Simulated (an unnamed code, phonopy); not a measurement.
# BaY (hypothetical): energy less the reference against volume, fitted and tested on a withheld row

System: BaY (hypothetical), 1 Ba and 1 Y in the cell, space group Pm-3m. From the study “BaY (hypothetical, Pm-3m): phonons against volume”.

Method: DFT PBE, scalar-relativistic, plane waves, PAW (unnamed code). Settings shared by all rows: cutoff 420 eV. Imaginary modes appear at V/V0 = 0.97, 0.985, 1, 1.015, 1.03 and 1.05, so too few stable volumes remain for a free-energy fit. In a metal soft modes also hang on the k-mesh and the smearing, which were not converged here.

The table, with one value held back:

```tsv
volume (Å³/atom)	energy less the reference (meV/atom)
41.854	2.256
42.501	0.514
43.148	0.000
43.796	?
44.443	2.331
45.306	6.132
```

Choose a law, fit it, and give the withheld energy less the reference (volume = 43.796 Å³/atom).

**Law.** Energy against volume follows the Birch–Murnaghan form, which is a polynomial in the Eulerian strain: second order (which fixes B′ at 4), a parabola in t = (V/43.796)^(−2/3) − 1. In symbols, E = c0 + c1 t + c2 t², with energy less the reference in meV/atom.

**Fit.** Least squares on 5 rows gives c0 = 0.6354, c1 = -120.024 and c2 = 5632.23.

```tsv
volume (Å³/atom)	t	computed	fit	computed − fit
41.854	0.030699	2.256	2.2586	-0.0026
42.501	0.020211	0.514	0.5103	0.0037
43.148	0.0099872	0.000	-0.0015	0.0015
44.443	-0.009729	2.331	2.3362	-0.0052
45.306	-0.022345	6.132	6.1293	0.0027
```

The slope vanishes at t = 0.01066, so the minimum lies at V = 43.796 × (1 + t)^(−3/2) = 43.11 Å³/atom. There B = V d²E/dV² = (4/9)(1 + t)² (d²E/dt²) / V = 19 GPa.

**Prediction.** At volume = 43.796 Å³/atom, t = 0, so the law predicts 0.6354 meV/atom. The computed value is 0.632 meV/atom, 0.0034 below the prediction. The row lies between fitted rows, so this is an interpolation. The miss is about equal to the rms residual of the fit, 0.0034.

Measured cost of this study's runs, whether or not they are used above (unnamed code, PBE, BaY, 2 atoms, cutoff 420 eV), all on 4 threads of Arm Neoverse V1, shared host:

| run | k-mesh | q-mesh | runs | wall time |
| --- | --- | --- | --- | --- |
| SCF | 4×4×4 | – | 1 | 1 s |
| cell relaxation | 10×10×10 | – | 2 | 2.7 to 6.7 s each |
| cell relaxation | 12×12×12 | – | 1 | 6.9 s |
| DFPT phonons | 12×12×12 | 4×4×4 | 6 | 8.7 to 9.6 min each |
| SCF | 12×12×12 | – | 5 | 1.7 to 2.1 s each |

[Logs are printed without paths, hosts, clocks, repeated set-up lines and the standing remarks that a program may print on its own settings, such as how far it seeks lower states.]

[Hosts, paths, dates, database ids (printed as entryN), source tags and the programs' standing remarks are cut or masked in the printed files.]

[A step with changed settings may run another functional than the one named; its input shows which.]
